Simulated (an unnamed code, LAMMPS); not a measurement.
# Liquid hydrogen fluoride at 293 K (116 atoms): cost and accuracy of settings, part 2 of 2

One fixed geometry of liquid hydrogen fluoride at 293 K (116 atoms) is solved on a ladder of settings. A setting counts as converged where the r.m.s. difference of forces stays under 1 % of the r.m.s. force.

unnamed code; Kohn-Sham DFT, PBE, PAW (set soft_2), plane waves.

The cell: 58 F and 58 H. The starting topology of bonds comes from the classical model. Only the Γ point is sampled, in a cell whose shortest periodic width is 12 Å.

So far. Step 8 (A run with a doubtful setting): The change made on purpose: support_functions.accuracy = "low", scf.mixing.beta = 1.0, scf.mixing.ndim = 1 and scf.mixing.preconditioner = "none". Step 9 (Changed: total_charge = -1): Forces differ from the reference by 29 meV/Å r.m.s., 3.7 % of their size.

## (11) The reference in detail

With the settings judged, the reference run is read for its physics.

Length of the force by element:

| element | coordination | atoms | mean length of the force (eV/Å) | spread | least | most |
| --- | --- | --- | --- | --- | --- | --- |
| F | all | 58 | 1.45 | 0.606 | 0.330 | 3.07 |
| H | all | 58 | 0.971 | 0.590 | 0.0961 | 4.01 |

Löwdin charges by element (they lack the spilled electrons, 0.027 e an atom on average):

| element | coordination | atoms | mean charge (e) | spread | least | most |
| --- | --- | --- | --- | --- | --- | --- |
| F | all | 58 | -0.439 | 0.0266 | -0.490 | -0.380 |
| H | all | 58 | 0.493 | 0.0087 | 0.475 | 0.514 |

States in the cell by windows of 1 eV, zero at the Fermi level; the larger projections on atomic orbitals stand beside the total:

| from (eV) | to (eV) | total | F p | H s |
| --- | --- | --- | --- | --- |
| -14 | -13 | 0.0 | 0.0 | 0.0 |
| -13 | -12 | 1.9 | 1.4 | 0.4 |
| -12 | -11 | 20.5 | 15.1 | 4.1 |
| -11 | -10 | 20.7 | 15.7 | 3.6 |
| -10 | -9 | 12.4 | 9.7 | 1.7 |
| -9 | -8 | 17.6 | 14.2 | 1.8 |
| -8 | -7 | 17.0 | 14.6 | 1.1 |
| -7 | -6 | 25.2 | 23.1 | 0.8 |
| -6 | -5 | 83.8 | 83.0 | 0.2 |
| -5 | -4 | 120.4 | 119.8 | 0.1 |
| -4 | -3 | 28.5 | 28.4 | 0.0 |
| -3 | 3 | 0.0 | 0.0 | 0.0 |
| 3 | 4 | 2.0 | 0.0 | 1.2 |
| 4 | 5 | 11.8 | 0.4 | 6.2 |

Between -26 and -14 eV lie 103 more states.

The levels nearest the highest filled one (over half full), pooled over k-points and spins:

| level less the highest filled one (eV) | occupation |
| --- | --- |
| -0.153 | 2 |
| -0.123 | 2 |
| -0.104 | 2 |
| -0.0882 | 2 |
| -0.0659 | 2 |
| 0 | 2 |
| 7.17 | 0 |
| 8.17 | 0 |
| 8.28 | 0 |
| 8.36 | 0 |
| 8.42 | 0 |
| 8.48 | 0 |

Valence density in the bc plane at fractional x = 0.380, with atoms of F and H within 0.2 Å of it. It is the smooth field of the valence electrons, not physical close to the nuclei.

Ten steps, logarithmic in the rise over the least value, from '0' (0 e/Å³) to '9' (11 e/Å³), each cell a mean:
```
01355320000000000000000000000000000
12332100000001000000000000001121000
35663100000134320000000000001332101
48995200001367631000000000002332101
37874100001356531000000000001222101
12332110000122210000111000002466421
00112221000000000000111000013699731
00012221000000000011210000002577530
00001110000000001245531000000134420
00000011110000002589841000000135541
10000124431000001479741000000269973
10000124542000001344310000001268863
00000013432100024564200000012355431
00000001232210148985200001356642100
00000000122110147985200001589852000
00000000011000024542000001478741000
00000000000000024531000011233210000
00011000000000136763100111100000000
01233210000000147984100111000000000
01355310000000024542000000000000000
01245420000000001110000000000000000
00134310000000000000000000000000000
01245320000000000000000000000000000
01466521000000000000000000000000000
```
Columns run along b (12.4 Å), rows up along c (12.4 Å). Atoms in or near the plane, at fractional coordinates: F at (0.50, 0.41), H at (0.53, 0.48), F at (0.07, 0.84), F at (0.91, 0.54), H at (0.88, 0.47), F at (0.88, 0.72), H at (0.90, 0.65), F at (0.81, 0.38), H at (0.48, 0.31), H at (0.13, 0.12), F at (0.55, 0.58).

Electrostatic potential energy in the bc plane at fractional x = 0.380, with atoms of F and H within 0.2 Å of it. With pseudopotentials it is smooth inside the atoms' cores, unlike the true potential.

Values in eV, 13 rows by 16 columns, each cell a mean:
```
 -1 -13  -1   3   3   3   4   4   4   3   3   3   3   3   3   3
-12 -23   1   3   3  -4  -8   3   4   4   3   3   2  -1   2   3
-11 -25   0   3   2 -11 -14   3   4   3   3   3   0  -7  -2   4
  2  -1   1   2   3   2   3   3   2   1   3   3   3 -19 -34   1
  3   3   2   2   3   3   3   3  -8  -9   1   3   3  -2 -26  -2
  3   3   3   0   2   3   3   2 -31 -22   2   3   3  -1 -30 -11
  4   3   3  -9  -8   3   3  -2 -24  -3   3   3   2 -10 -34  -6
  3   3   2  -4  -4   2   3 -26 -33   1   3   3 -17 -23  -3   2
  3   3   3   3   3   3   2 -16 -11   3   3   1 -18 -17   3   3
  4   3   3   3   3   3   2 -24 -21   3   3   2   1   2   3   3
  3  -5  -4   2   3   4   3  -9 -10   3   3   3   3   3   3   3
  3  -9 -19   1   3   3   4   3   3   3   3   3   3   3   3   3
  2 -10  -8   3   3   3   4   4   3   3   3   3   3   3   3   3
```
Columns run along b (12.4 Å; values clipped at the 3rd and 97th percentile), rows up along c (12.4 Å). Atoms in or near the plane, at fractional coordinates: F at (0.50, 0.41), H at (0.53, 0.48), F at (0.07, 0.84), F at (0.91, 0.54), H at (0.88, 0.47), F at (0.88, 0.72), H at (0.90, 0.65), F at (0.81, 0.38), H at (0.48, 0.31), H at (0.13, 0.12), F at (0.55, 0.58).

Mean Löwdin charges: F -0.44, H +0.49 e (they miss 0.69 % of the electrons, so they add up to more than the cell's charge). The largest share in the top eV of filled states is F p (100 % of the projected weight), and in the lowest eV of empty states H s (80 % of the projected weight).

## (12) Distances and neighbours

Bonds and neighbours are counted at the geometry of the runs.

Density 1.01 g/cm³, 16.44 Å³ an atom.

Pair distribution functions g(r), in bins of 0.2 Å:

| r (Å) | total | F-F | F-H | H-H |
| --- | --- | --- | --- | --- |
| 0.80 | 0.15 | 0.00 | 0.29 | 0.00 |
| 1.00 | 6.96 | 0.00 | 13.88 | 0.00 |
| 1.20 | 0.86 | 0.00 | 1.72 | 0.00 |
| 1.40 | 2.20 | 0.00 | 4.40 | 0.00 |
| 1.60 | 0.31 | 0.00 | 0.62 | 0.00 |
| 1.80 | 0.04 | 0.00 | 0.07 | 0.00 |
| 2.00 | 0.06 | 0.00 | 0.00 | 0.23 |
| 2.20 | 1.40 | 2.07 | 0.05 | 3.44 |
| 2.40 | 0.94 | 2.50 | 0.00 | 1.27 |
| 2.60 | 0.29 | 0.34 | 0.13 | 0.55 |
| 2.80 | 0.56 | 0.53 | 0.68 | 0.35 |
| 3.00 | 0.84 | 0.91 | 1.00 | 0.45 |
| 3.20 | 1.23 | 0.75 | 1.59 | 1.01 |
| 3.40 | 1.07 | 0.82 | 1.35 | 0.74 |
| 3.60 | 1.23 | 1.20 | 1.25 | 1.21 |
| 3.80 | 1.04 | 0.88 | 1.23 | 0.84 |
| 4.00 | 1.05 | 1.13 | 1.02 | 1.04 |
| 4.20 | 0.98 | 1.00 | 0.87 | 1.19 |
| 4.40 | 1.08 | 1.15 | 0.87 | 1.46 |
| 4.60 | 0.99 | 1.30 | 0.81 | 1.04 |
| 4.80 | 0.94 | 0.94 | 0.89 | 1.04 |
| 5.00 | 0.96 | 0.83 | 1.09 | 0.83 |
| 5.20 | 0.86 | 0.72 | 0.96 | 0.82 |
| 5.40 | 0.96 | 1.10 | 1.01 | 0.71 |
| 5.60 | 1.01 | 0.91 | 1.04 | 1.06 |
| 5.80 | 0.94 | 1.02 | 0.93 | 0.88 |
| 6.00 | 0.94 | 0.92 | 0.94 | 0.98 |

The surroundings of H44, which bears the longest force, nearest first, numbered as they follow in the input and with coordinates relative to it.

| atom | x | y | z | distance (Å) | Löwdin charge (e) | Fx | Fy | Fz (eV/Å) |
| --- | --- | --- | --- | --- | --- | --- | --- | --- |
| H44 | 0.00 | 0.00 | 0.00 | 0.00 | 0.51 | 3.75 | 0.32 | -1.39 |
| F43 | -0.83 | -0.16 | 0.28 | 0.89 | -0.42 | -3.02 | -0.21 | 0.49 |
| F61 | 1.53 | 0.11 | -0.70 | 1.69 | -0.48 | -1.44 | 1.22 | 0.26 |
| H58 | -1.98 | -0.72 | 0.90 | 2.29 | 0.50 | -0.03 | -0.17 | 1.07 |
| H62 | 2.28 | -0.43 | -0.95 | 2.51 | 0.49 | 0.77 | -0.88 | 0.13 |
| H102 | 0.99 | -1.06 | 2.13 | 2.58 | 0.50 | 0.03 | -1.13 | -0.29 |
| F101 | 0.73 | -0.44 | 2.80 | 2.93 | -0.43 | 0.23 | 0.88 | -0.13 |
| F31 | 0.88 | -2.46 | 1.35 | 2.94 | -0.49 | -0.49 | 1.27 | 0.46 |
| H84 | -1.66 | 2.27 | -1.00 | 2.98 | 0.48 | 0.31 | 0.49 | 0.07 |
| F9 | -1.75 | 2.43 | 0.31 | 3.01 | -0.44 | 0.19 | -1.36 | -2.18 |

## (13) Summary of results

| Property | Result |
| --- | --- |
| free energy per atom | -412.2062 eV/atom |
| pressure | 3.763 GPa |
| r.m.s. force component | 0.7901 eV/Å |
| gap (highest filled to lowest empty level) | 7.173 eV |
| wall time of the 7 DFT runs | 3.5 min |

In words: Tightening the reference moves its forces by 1.3 % with a cutoff of 600 eV, so it isn't converged in the basis. No finished run tests a denser k-mesh on its own, so convergence there is open. Of the other numerical variants, cutoff 200 eV (149 %) lies over 1 %. The change to functional PBEsol moves the forces by 122 meV/Å r.m.s. (15 %). Left aside here: spin polarised (0.012 meV/Å).

The highest filled and lowest empty levels differ by 7.17 eV (at Γ alone); a semilocal functional tends to put such gaps too low. In a disordered cell it changes from sample to sample and from frame to frame.

What to keep in mind: In the spin-polarised runs the search for a state of lower energy was switched off. The force components of 0.79 eV/Å r.m.s. hold both thermal displacement and the mismatch between the potential that made the cell and DFT. The pressure of 3.8 GPa is that of one thermal frame, in which the classical model's bond lengths enter as well as the volume, without the kinetic term and with the strain of bonds inside molecules. Charged cells carry a uniform neutralising background, with no correction for images.

Calculation beside experiment:

| quantity | measured | this cell | difference | method of the measurement |
| --- | --- | --- | --- | --- |
| nearest F–H distance | 0.958 Å | 0.96 Å | +0.2 % | neutron diffraction |
| nearest F–F distance | 2.56 Å | 2.31 Å | -9.8 % | neutron diffraction |

The cell differs from the measured distances by up to 9.8 %. Distances of this cell are positions of the first main peak of g(r), or bond means where the peak is narrow; means over all bonds within a cutoff lie farther out for broad shells. The network comes from the model that made the cell; DFT did not move the atoms, so distances and counts test that model.

The run (unnamed code, SCF and DOS, PBE, HF, 116 atoms, k-mesh 1×1×1, cutoff 420 eV) took 9.8 s on 4 threads of AMD EPYC 9R45 (Zen 5), shared host.

[Logs are printed without paths, hosts, clocks, repeated set-up lines and the standing remarks that a program may print on its own settings, such as how far it seeks lower states.]

[Hosts, paths, dates, database ids (printed as entryN), source tags and the programs' standing remarks are cut or masked in the printed files.]
